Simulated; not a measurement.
# Bands by layer and vacuum level of the (110) face of zinc-blende SiC (22-atom slab), part 2 of 3

Aim: the bands that angle-resolved photoemission would see on the (110) face of zinc-blende SiC (22-atom slab), and the vacuum level.

DFT, PBEsol, plane-wave PAW, scalar-relativistic; PAW set soft_1.

So far: The starting structure; Relaxing the atoms.

## 2. Relaxing the atoms (continued)

The steps of the relaxation:

| step | energy less that of the first step (eV) | largest force component (eV/Å) |
| --- | --- | --- |
| 1 | 0.0000 | 5.9385 |
| 2 | -1.3645 | 2.6904 |
| 3 | -1.8512 | 0.5115 |
| 4 | -1.8715 | 0.3531 |
| 5 | -1.8865 | 0.1238 |
| 6 | -1.8877 | 0.0068 |
| 7 | -1.8877 | 0.0068 |

Forces are held to the 4 operations that the run works with; a distortion that breaks them can't arise in this run.

The atoms that moved most (Å):

| atom | dx | dy | dz | length |
| --- | --- | --- | --- | --- |
| Si2 | 0.000 | 0.215 | -0.005 | 0.215 |
| Si21 | 0.000 | 0.215 | 0.005 | 0.215 |
| C1 | 0.000 | -0.024 | -0.162 | 0.164 |
| C22 | 0.000 | -0.024 | 0.162 | 0.164 |
| Si19 | 0.000 | 0.000 | -0.048 | 0.048 |
| Si3 | 0.000 | 0.000 | 0.048 | 0.048 |
| C20 | 0.000 | -0.026 | -0.009 | 0.028 |
| C4 | 0.000 | -0.026 | 0.009 | 0.028 |

Numbers from this step:

- free energy: -9550.5483 eV
- Fermi energy: 3.372 eV
- symmetry operations: 4
- gap on the k-mesh: 0.2105 eV
- ionisation potential, upper face: 5.538 eV
- upper vacuum level less the lowest empty level (Kohn–Sham affinity): 5.327 eV
- ionisation potential, lower face: 5.538 eV

The relaxation ends 86 meV an atom lower, with a largest force component of 0.0068 eV/Å on the free atoms.

## 3. Layer-resolved bands, DOS and potential

The main run: bands along the zone's path, each state's share in the top and middle regions, the DOS and the planar potential.

Contents of input.yaml:

```yaml
crystal:
  lattice:
    - [3.082985566, 0.0, 0.0]
    - [0.0, 4.36, 0.0]
    - [0.0, 0.0, 29.7149278299]
  atoms:
    - { symbol: C, position: [0.5, 0.2444224888, 0.7589816736] }
    - { symbol: Si, position: [0.0, 0.0492443756, 0.7507980581] }
    - { symbol: Si, position: [0.5, 0.4998906277, 0.7091217482] }
    - { symbol: C, position: [0.0, 0.7440164374, 0.7078140408] }
    - { symbol: Si, position: [0.0, 0.0028879205, 0.6551644788] }
    - { symbol: C, position: [0.5, 0.2530337901, 0.6556732672] }
    - { symbol: Si, position: [0.5, 0.5, 0.60375208] }
    - { symbol: C, position: [0.0, 0.75, 0.60375208] }
    - { symbol: Si, position: [0.0, 0.0, 0.55187604] }
    - { symbol: C, position: [0.5, 0.25, 0.55187604] }
    - { symbol: Si, position: [0.5, 0.5, 0.5] }
    - { symbol: C, position: [0.0, 0.75, 0.5] }
    - { symbol: Si, position: [0.0, 0.0, 0.44812396] }
    - { symbol: C, position: [0.5, 0.25, 0.44812396] }
    - { symbol: Si, position: [0.5, 0.5, 0.39624792] }
    - { symbol: C, position: [0.0, 0.75, 0.39624792] }
    - { symbol: Si, position: [0.0, 0.0028879205, 0.3448355212] }
    - { symbol: C, position: [0.5, 0.2530337901, 0.3443267328] }
    - { symbol: Si, position: [0.5, 0.4998906277, 0.2908782518] }
    - { symbol: C, position: [0.0, 0.7440164374, 0.2921859592] }
    - { symbol: Si, position: [0.0, 0.0492443756, 0.2492019419] }
    - { symbol: C, position: [0.5, 0.2444224888, 0.2410183264] }
kpoints:
  mp_grid: { grid: [8, 6, 1] }
scf:
  occupations: { method: fermi_dirac, width: 0.02 }
  n_extra_bands: 17
hamiltonian:
  xc: pbesol
  pseudopotentials: { kind: paw, paw: { folder: soft_1 }, xc_functional: pbe }
output:
  forces: true
  write_potential: true
  volumetric_format: []
  dos:
    projected:
      site_lists:
        layer_1: [1, 0]
        layer_2: [2, 3]
        layer_3: [4, 5]
        middle: [10, 11]
        other_layers: [6, 7, 8, 9, 12, 13, 14, 15, 16, 17, 18, 19, 20, 21]
    de: 0.05
    e_range: [-30, 12]
    method: { smearing: { sigma: 0.12, scheme: gaussian } }
  eigenstates:
    kpoints:
      - [0.5, 0.0, 0.0]
      - [0.45, 0.0, 0.0]
      - [0.4, 0.0, 0.0]
      - [0.35, 0.0, 0.0]
      - [0.3, 0.0, 0.0]
      - [0.25, 0.0, 0.0]
      # [... 28 more points ...]
      - [0.5, 0.125, 0.0]
      - [0.5, 0.0625, 0.0]
    e_range: [-8.0, 6.0]
    unfold:
      supercell_matrix: [[1, 0, 0], [0, 1, 0], [0, 0, 1]]
      layers:
        axis: 3
        edges: [0.106405, 0.318256, 0.423414, 0.576586, 0.682396, 0.893593]
```

Command:

```
$ dft run input.yaml --threads 4 --pin off --max-ram 11264MiB --backend cpu --events-out ev --progress --plain --runs-dir out
```

Numbers of over 12 decimals in the logs are rounded to 6 here.

What it wrote:

```text
[...]
Crystal: 22 atoms, lattice volume = 399.423 Å³
Basis set: ecut = 420 eV, 7759 PW (Γ), exchange–correlation on 48×60×400 points (8 copies of the dense FFT grid, shifted against one another)
Bands: 61, of which v1, the nominal top of the filled ones, is band 44 counted from 1 (43 counted from 0)
Symmetry: 4 space group operations
[...]
k-points: 20 of 48 (time reversal used)
[...]
SCF iter   1: F=—  HF=-9571.713811 eV  |F-HF|=—  |Δ(HF+E_count)|=         —  Δρ=1.13e-1  dr2=6.68e1  ethr=3.10e-3  ⟨swp⟩=10.1  Hψ=7759  notcnv=0  defer=100
[...]
SCF iter  11: F=-9550.548321 eV  HF=-9550.548321 eV  |F-HF|=3.29e-9  |Δ(HF+E_count)|=   2.87e-8  Δρ=1.34e-6  dr2=1.01e-8  ethr=1.14e-10  ⟨swp⟩=12.3  Hψ=9376  notcnv=0
SCF 1 converged in 11 iterations: F = -9550.548321 eV  dr2 = 1.01e-8
[...]
NSCF: frozen V_eff on 36 k-points
[...]
SCF converged after 11 iterations
Free energy (F): -9550.548321 eV
[...]
Internal energy: -9550.548260 eV  (E = F + TS)
E sigma→0 (E₀):  -9550.548291 eV
Entropy (-TS):   -0.000061 eV (-0.003 meV/atom)
Fermi energy:    3.371842 eV
[...]
--- Forces (eV/Å), atoms counted from 1 ---
  atom   1  C     -0.00000000     0.00136441     0.00239282
  atom   2  Si    -0.00000000    -0.00377220    -0.00663230
  atom   3  Si     0.00000000    -0.00262055     0.00688092
  atom   4  C      0.00000000     0.00436092    -0.00311582
  atom   5  Si     0.00000000     0.00102212    -0.00123247
  atom   6  C      0.00000000    -0.00295923    -0.00154975
  atom   7  Si    -0.00000000    -0.02598605     0.04601246
  atom   8  C      0.00000000    -0.02639462    -0.02483984
  atom   9  Si     0.00000000     0.06024947    -0.02055896
  atom  10  C     -0.00000000     0.02202861    -0.03681842
  atom  11  Si     0.00000000    -0.04149193     0.00000000
  atom  12  C      0.00000000    -0.01307139     0.00000000
  atom  13  Si     0.00000000     0.06024947     0.02055896
  atom  14  C     -0.00000000     0.02202861     0.03681842
  atom  15  Si    -0.00000000    -0.02598605    -0.04601246
  atom  16  C      0.00000000    -0.02639462     0.02483984
  atom  17  Si     0.00000000     0.00102212     0.00123247
  atom  18  C      0.00000000    -0.00295923     0.00154975
  atom  19  Si     0.00000000    -0.00262055    -0.00688092
  atom  20  C      0.00000000     0.00436092     0.00311582
  atom  21  Si    -0.00000000    -0.00377220     0.00663230
  atom  22  C     -0.00000000     0.00136441    -0.00239282
  max |Σ_I F_I| component: 2.24e-5 eV/Å
--- Band table (eV; the first three rows and the last of 20) ---
  k-point 0: bands = [... 40 lower, 2.6387, 2.7068, 2.8727, 2.9059, 4.3192, 4.8598, 5.4821, 6.2311, ... 13 higher]
  k-point 1: bands = [... 40 lower, 2.3663, 2.3832, 2.7900, 2.8982, 4.6041, 5.1111, 5.7168, 6.2058, ... 13 higher]
  k-point 2: bands = [... 40 lower, 1.8785, 1.9428, 2.7843, 2.8012, 5.3439, 5.5960, 5.9784, 6.2761, ... 13 higher]
  k-point 19: bands = [... 40 lower, 1.4696, 1.5685, 3.2050, 3.2650, 4.9143, 4.9599, 7.5894, 7.6331, ... 13 higher]
```

Run time: 89 s. Hardware: 4 threads of Intel Xeon at 2.50GHz (Skylake/Cascade Lake), shared host; peak memory 1.4 GiB.

In the SCF lines HF is the Harris–Foulkes energy and dr2 the Hartree energy of the density residual, in eV; the loop may stop once dr2 is under the threshold and the program's other checks hold. Hψ counts applications of the Hamiltonian.

This step gave:

```yaml
zero_of_energy: valence-band maximum
share_of_occupied_states_in_no_projected_shell: 0.01 of the occupied states in the window
```

A(k,E), total over k along the path and E. Zero: valence-band maximum.

Values in eV⁻¹, 12 rows by 16 columns, each cell a mean:
```
3.3 3.6 3.4 4.7 3.3 4.1 5.5 5.4 4.8 5.7 4.4 3.7 3.7 3.1 4.0 3.6
4.2 4.0 3.8 3.0 2.0 1.9 2.0 3.0 3.6 1.9 3.3 3.9 4.1 3.8 2.5 4.0
2.1 2.5 3.3 2.9 2.7 2.8 2.8 1.8 0.6 0.4 0.2 0.2 0.2 2.5 2.9 2.1
2.0 2.5 1.6 1.4 1.8 1.8 1.8 1.6 1.5 1.5 1.6 1.6 1.6 1.1 2.1 2.1
2.3 1.2 0.2 0.3 1.0 0.8 0.3 0.2 0.2 0.2 0.2 0.3 0.4 1.1 1.8 2.2
2.1 1.6 1.6 2.1 4.0 3.4 2.1 1.9 1.8 1.8 1.7 1.7 1.7 1.7 1.8 2.2
0.8 1.4 2.3 5.4 5.1 6.1 7.9 7.6 6.6 5.7 4.1 3.1 2.7 1.5 0.8 0.6
3.6 4.2 5.6 4.4 3.9 4.4 5.6 8.9 9.3 5.0 5.5 4.7 4.5 5.6 4.6 3.8
8.0 6.5 5.5 5.0 5.3 5.1 4.7 2.4 2.4 5.3 2.6 4.0 3.9 4.5 7.1 7.6
4.7 5.5 5.1 4.5 2.9 3.1 1.7 1.8 2.6 3.1 4.3 3.0 4.4 5.1 4.8 5.3
3.1 4.0 4.1 2.9 2.9 1.7 1.9 1.6 1.5 3.6 2.8 2.6 1.8 0.7 0.4 1.7
4.6 3.7 2.9 2.0 1.8 2.6 2.4 1.6 1.6 2.0 5.3 3.6 2.2 2.3 5.3 5.6
```
Columns: k along the path (Å⁻¹) from 0 to 3.48 (not evenly spaced); rows upwards: E (eV) from -7.59 to 5.81.

A(k,E), top over k along the path and E. Zero: valence-band maximum.

Ten even steps from '0' (0.03 eV⁻¹) to '9' (2.88 eV⁻¹), each cell a mean:
```
2212223531112344332211122111113211222
2222211112222111222223321121122112222
2222221111001110112221012222221222222
1112123210000011122100000000001111111
1100111344444433200000000000000111111
0111133211111123333333310000000001100
0001300001111111111000123333331000000
0013000000000000000000000000013430000
1320000000000000000000000000000013321
3100000000000000000001233333333333233
3333333333443333333433210000000001223
0001111123334431100000000000000000000
0000011332222345665544433222221111000
2221113222222123479742223333223322222
3334334323344444420353112223322333333
3332243345444322110014211222233333233
2222422231111220011221421012223334432
3214323421121200100012033211111122233
0142233111111011111112302221111000000
1212221111110001000001231000000000001
4210100000000011121111134200000000244
2333322111112211000001113332111245532
```
Columns: k along the path (Å⁻¹) from 0 to 3.48 (not evenly spaced); rows upwards: E (eV) from -7.59 to 5.81.

A(k,E), middle over k along the path and E. Zero: valence-band maximum.

Ten even steps from '0' (0.02 eV⁻¹) to '9' (4.39 eV⁻¹), each cell a mean:
```
1101120121112333111122112211111131221
1111310131111114544446753234421013211
2343123411111210122221024554451111332
2223213100000000112200000000005210122
1100131011000001110000000000000410111
0010200001001100000000000000000031000
0012000010000010000000000000000003210
2210000001111100000000000000000000122
0000000000000000000000000000000000000
0000000000000000000000000000000000000
0000000003333100000000000000000000000
0001111354444676311111000000000000000
0110013422222234799977665544443221100
1111223221111122369742332233333422111
1125343222233333520254113212221243211
7673342223333223111014301322222235467
4542322232111130011111431022112223764
4215323321111300000011033111222344234
0142234211112000111112101333433100000
1212221122220001000000310010000000001
4200100000000021111111042000000000254
1223322111111210000000014532221125411
```
Columns: k along the path (Å⁻¹) from 0 to 3.48 (not evenly spaced); rows upwards: E (eV) from -7.59 to 5.81.

Peaks of A(k,E) at the labelled points: for each region the eleven nearest the zero at most, each over 6 % of that point's highest, and the highest may be left out; weight and spread sum the levels within three half widths or 0.3 eV, so near peaks share levels. Peaks of the spectral function, the first 40 of 132 rows:

| point | weight on | E (eV) | A (1/eV) | weight near the peak | rms spread of levels (eV) |
| --- | --- | --- | --- | --- | --- |
| X | total | -2.83 | 5.236 | 2 | 0.071 |
| X | total | -2.73 | 5.1 | 2 | 0.071 |
| X | total | -2.17 | 6.737 | 2 | 0.002 |
| X | total | -0.33 | 6.136 | 2 | 0.029 |
| X | total | 0.23 | 4.732 | 2 | 0.07 |
| X | total | 0.33 | 4.701 | 2 | 0.07 |
| X | total | 1.05 | 3.636 | 1 | 0 |
| X | total | 1.45 | 3.673 | 1 | 0 |
| X | total | 1.93 | 3.576 | 1 | 0 |
| X | total | 2.53 | 3.549 | 1 | 0 |
| X | total | 3.09 | 3.648 | 1 | 0 |
| X | top | -2.83 | 1.451 | 0.597 | 0.071 |
| X | top | -2.73 | 1.444 | 0.597 | 0.071 |
| X | top | -2.17 | 1.008 | 0.288 | 0.002 |
| X | top | -0.33 | 2.668 | 0.885 | 0.029 |
| X | top | 0.25 | 1.73 | 0.758 | 0.07 |
| X | top | 0.33 | 1.78 | 0.758 | 0.07 |
| X | top | 1.05 | 0.243 | 0.046 | 0 |
| X | top | 1.45 | 0.435 | 0.114 | 0 |
| X | top | 1.93 | 0.478 | 0.13 | 0 |
| X | top | 2.53 | 0.625 | 0.177 | 0 |
| X | top | 3.09 | 0.69 | 0.19 | 0 |
| X | middle | -3.83 | 6.682 | 2.78 | 0.091 |
| X | middle | -3.13 | 0.892 | 0.389 | 0.197 |
| X | middle | -2.83 | 0.582 | 0.152 | 0.07 |
| X | middle | -2.17 | 2.392 | 0.733 | 0.002 |
| X | middle | 1.05 | 1.811 | 0.534 | 0 |
| X | middle | 1.45 | 1.432 | 0.402 | 0 |
| X | middle | 1.93 | 0.661 | 0.171 | 0 |
| X | middle | 2.53 | 0.549 | 0.142 | 0 |
| X | middle | 3.09 | 1.041 | 0.289 | 0 |
| X | middle | 3.57 | 1.071 | 0.247 | 0 |
| X | middle | 3.93 | 2.335 | 0.854 | 0.052 |
| Γ | total | -2.93 | 6.766 | 2 | 0.032 |
| Γ | total | -2.31 | 5.942 | 2 | 0.05 |
| Γ | total | -1.89 | 5.73 | 2 | 0.056 |
| Γ | total | -1.39 | 4.859 | 2 | 0.127 |
| Γ | total | -1.09 | 9.691 | 3 | 0.037 |
| Γ | total | -0.77 | 6.183 | 4 | 0.192 |
| Γ | total | -0.59 | 8.051 | 5 | 0.158 |

The DOS has structure finer than the step of the table below, so its rows give means over 1 eV, whole bins alone (the curve runs from -17.7 to 5.43 eV). Peaks (eV: height): total -7.4: 11.6, -3.6: 13.8, -2.6: 13.6, -1.9: 11.7; C 2p -3.6: 8.50, -2.6: 9.30, -1.9: 8.70, -0.4: 6.71; Si 3p -3.6: 4.22, -2.6: 3.63, 2.2: 3.42, 4.2: 3.06; C 2s -12.4: 2.97, -11.7: 3.60, -10.8: 3.50, -7.4: 1.20; Si 3s -13.7: 1.24, -12.5: 1.64, -7.6: 3.32, 5.1: 1.50.

Table of DOS by E, zero at the valence-band maximum; means over each step; values in states/eV/cell:

| E (eV) | total | C 2p | Si 3p | C 2s | Si 3s |
| --- | --- | --- | --- | --- | --- |
| -17 | 0 | 0 | 0 | 0 | 0 |
| -16 | 0.371 | 0.00972 | 0.0369 | 0.132 | 0.187 |
| -15 | 1.89 | 0.106 | 0.379 | 0.630 | 0.756 |
| -14 | 3.28 | 0.255 | 0.850 | 1.11 | 1.03 |
| -13 | 4.37 | 0.344 | 1.22 | 1.67 | 1.11 |
| -12 | 6.53 | 0.393 | 1.88 | 2.94 | 1.27 |
| -11 | 5.46 | 0.191 | 1.90 | 2.90 | 0.446 |
| -10 | 0.101 | 0.00149 | 0.0389 | 0.0588 | 0.00105 |
| -9 | 0.986 | 0.449 | 0.294 | 0.0397 | 0.198 |
| -8 | 7.06 | 3.34 | 1.28 | 0.366 | 2.04 |
| -7 | 6.32 | 2.91 | 1.18 | 0.740 | 1.45 |
| -6 | 5.20 | 2.64 | 1.43 | 0.536 | 0.545 |
| -5 | 7.47 | 4.10 | 2.31 | 0.458 | 0.548 |
| -4 | 10.3 | 6.08 | 3.15 | 0.430 | 0.509 |
| -3 | 11.3 | 7.40 | 3.26 | 0.241 | 0.292 |
| -2 | 10.4 | 7.57 | 2.35 | 0.162 | 0.152 |
| -1 | 4.11 | 3.26 | 0.604 | 0.0975 | 0.0409 |
| 0 | 2.94 | 2.36 | 0.276 | 0.179 | 0.0183 |
| 1 | 1.04 | 0.199 | 0.598 | 0.119 | 0.0377 |
| 2 | 3.70 | 0.654 | 2.07 | 0.397 | 0.243 |
| 3 | 3.90 | 0.659 | 1.73 | 0.557 | 0.279 |
| 4 | 6.12 | 1.32 | 2.26 | 0.590 | 0.520 |

Sums over each group's atoms; a table of it gives point samples, which can step over narrow peaks. The DOS of the group by E, zero at the valence-band maximum; 7 of 20 lines; values in states/eV:

| E (eV) | other layers: C 2p | other layers: Si 3p | other layers: C 2s | other layers: Si 3s | layer 2: C 2p | middle: C 2p | layer 3: C 2p |
| --- | --- | --- | --- | --- | --- | --- | --- |
| -16 | 7.8e-4 | 0.00295 | 0.0271 | 0.0402 | 1.2e-4 | 9.0e-5 | 1.0e-4 |
| -14 | 0.136 | 0.468 | 0.616 | 0.558 | 0.0191 | 0.0199 | 0.0221 |
| -12 | 0.235 | 1.14 | 1.75 | 0.765 | 0.0408 | 0.0383 | 0.0258 |
| -10 | 0 | 0 | 0 | 0 | 0 | 0 | 0 |
| -8 | 2.02 | 0.775 | 0.174 | 1.19 | 0.271 | 0.360 | 0.269 |
| -6 | 2.15 | 1.12 | 0.451 | 0.452 | 0.355 | 0.302 | 0.278 |
| -4 | 3.20 | 1.69 | 0.190 | 0.273 | 0.468 | 0.435 | 0.416 |
| -2 | 4.74 | 1.45 | 0.0878 | 0.0798 | 0.568 | 0.606 | 0.793 |
| 0 | 0.639 | 0.0529 | 0.0733 | 0.00422 | 0.0418 | 0.00124 | 0.0740 |
| 2 | 0.325 | 1.05 | 0.295 | 0.106 | 0.0530 | 0.0212 | 0.0298 |
| 4 | 0.654 | 1.05 | 0.239 | 0.249 | 0.0707 | 0.0981 | 0.0831 |

This run's widths, added to any smearing of the DOS itself: Gaussian 0.3 eV, Lorentzian 0.05 eV plus 0.03 an eV of depth. Table of intensity by binding energy, zero at the valence-band maximum; values in % of the maximum within 13 eV:

| binding energy (eV) | 21.2 eV | 40.8 eV | 1486.7 eV | 8047.8 eV | 9251.7 eV |
| --- | --- | --- | --- | --- | --- |
| -1 | 0.869 | 0.888 | 0.485 | 0.332 | 0.327 |
| 0 | 28.3 | 34.9 | 5.83 | 2.63 | 2.52 |
| 1 | 31.9 | 25.6 | 6.67 | 2.97 | 2.85 |
| 2 | 88.1 | 74.5 | 23.2 | 10.4 | 9.98 |
| 3 | 87.8 | 80.0 | 33.1 | 17.2 | 16.7 |
| 4 | 66.1 | 59.5 | 38.6 | 24.8 | 24.3 |
| 5 | 50.4 | 46.5 | 39.6 | 28.2 | 27.8 |
| 6 | 35.6 | 34.4 | 39.0 | 30.4 | 30.0 |
| 7 | 32.7 | 34.0 | 55.4 | 50.8 | 50.6 |
| 8 | 36.1 | 33.5 | 68.4 | 69.3 | 69.4 |
| 9 | 6.04 | 6.19 | 12.0 | 10.9 | 10.8 |
| 10 | 1.81 | 3.96 | 9.93 | 6.91 | 6.77 |
| 11 | 7.74 | 25.7 | 71.6 | 45.6 | 44.4 |
| 12 | - | 26.8 | 90.5 | 68.3 | 67.2 |
| 13 | - | 17.8 | 67.0 | 54.8 | 54.2 |
| 14 | - | 12.3 | 50.8 | 44.1 | 43.8 |
| 15 | - | 7.48 | 36.1 | 33.0 | 32.8 |
| 16 | - | 1.92 | 10.1 | 9.45 | 9.41 |
| 17 | - | 0.601 | 2.41 | 2.12 | 2.10 |

Maxima picked by a test of local sharpness, so broad peaks and shoulders can be missing; peaks within 0.45 eV of a curve's cut are left out. Valence peaks, by row:

| photon energy (eV) | binding energy (eV) | height (% of the maximum within 13 eV) | main shell | its share (%) |
| --- | --- | --- | --- | --- |
| 21.2 | 7.543 | 52.02 | C 2p | 92.05 |
| 21.2 | 3.593 | 86.07 | C 2p | 95.95 |
| 21.2 | 2.543 | 100 | C 2p | 97.23 |
| 21.2 | 1.943 | 88.23 | C 2p | 97.77 |
| 21.2 | 0.3932 | 83.57 | C 2p | 98.06 |
| 40.8 | 11.54 | 28.4 | C 2s | 68.31 |
| 40.8 | 7.493 | 51.07 | C 2p | 74.29 |
| 40.8 | 4.293 | 57.22 | C 2p | 84.61 |
| 40.8 | 3.593 | 75.67 | C 2p | 87.47 |
| 40.8 | 2.543 | 87.44 | C 2p | 91.31 |
| 40.8 | 0.3432 | 100 | C 2p | 94.18 |
| 1487 | 11.69 | 91.9 | C 2s | 55.94 |
| 1487 | 7.543 | 100 | Si 3s | 78.05 |
| 1487 | 5.843 | 41.14 | Si 3s | 49.64 |
| 1487 | 4.843 | 40.08 | Si 3s | 44.74 |
| 1487 | 4.343 | 41.12 | Si 3s | 42.48 |
| 1487 | 3.693 | 42.65 | Si 3p | 39.47 |
| 1487 | 2.943 | 33.2 | Si 3p | 47.14 |
| 1487 | 0.3932 | 14.69 | C 2s | 45.62 |
| 8048 | 12.29 | 69.44 | Si 3s | 62.9 |
| 8048 | 7.593 | 100 | Si 3s | 91.52 |
| 8048 | 5.893 | 31.52 | Si 3s | 74.66 |
| 8048 | 4.893 | 28.53 | Si 3s | 73.01 |
| 8048 | 4.343 | 27.95 | Si 3s | 72.19 |
| 8048 | 3.693 | 25.42 | Si 3s | 66.43 |
| 8048 | 0.3932 | 6.341 | C 2s | 53.4 |
| 9252 | 12.29 | 68.45 | Si 3s | 64.13 |
| 9252 | 7.593 | 100 | Si 3s | 92.03 |
| 9252 | 5.893 | 31.13 | Si 3s | 75.96 |
| 9252 | 4.893 | 28.09 | Si 3s | 74.55 |
| 9252 | 4.343 | 27.46 | Si 3s | 73.86 |
| 9252 | 3.743 | 24.81 | Si 3s | 68.77 |
| 9252 | 0.3932 | 6.059 | C 2s | 53.34 |

The planar mean, electrostatic potential oscillates, so the rows of the table below give means over windows of 1.49 Å about each position, cut where the curve ends. Its maxima inside the range that stand out by 2 % of the span (Å: eV): 7.9: -6.62, 9.5: -3.15, 11.0: -3.69, 12.5: -3.75, 14.1: -3.60, 15.6: -3.60, 17.2: -3.75, 18.7: -3.69, 20.2: -3.15, 21.8: -6.62. Its minima: 7.3: -8.94, 8.6: -10.2, 10.3: -9.75, 11.7: -9.82, 13.4: -9.79, 14.9: -9.83, 16.3: -9.79, 18.0: -9.82, 19.5: -9.75, 21.1: -10.2, 22.4: -8.94.

From the valence-band maximum. The planar mean, electrostatic potential by z; means over each step:

| z (Å) | planar mean, electrostatic potential (eV) |
| --- | --- |
| 0.74 | 5.54 |
| 2.23 | 5.54 |
| 3.72 | 5.54 |
| 5.21 | 5.34 |
| 6.70 | -2.40 |
| 8.19 | -8.40 |
| 9.68 | -6.76 |
| 11.17 | -7.09 |
| 12.66 | -7.04 |
| 14.15 | -7.03 |
| 15.64 | -7.03 |
| 17.13 | -7.03 |
| 18.62 | -7.07 |
| 20.11 | -6.75 |
| 21.60 | -8.36 |
| 23.09 | -1.64 |
| 24.58 | 5.38 |
| 26.07 | 5.54 |
| 27.56 | 5.54 |
| 29.05 | 5.54 |

(Part 2 of 3 ends here.)

[Logs are printed without paths, hosts, clocks, repeated set-up lines and the standing remarks that a program may print on its own settings, such as how far it seeks lower states.]

[Hosts, paths, dates, database ids (printed as entryN), source tags and the programs' standing remarks are cut or masked in the printed files.]

[Maps of the electrostatic potential energy from the program leave out the sawtooth potential of an applied field or a dipole correction, so their vacuum need not be flat; work functions include it.]
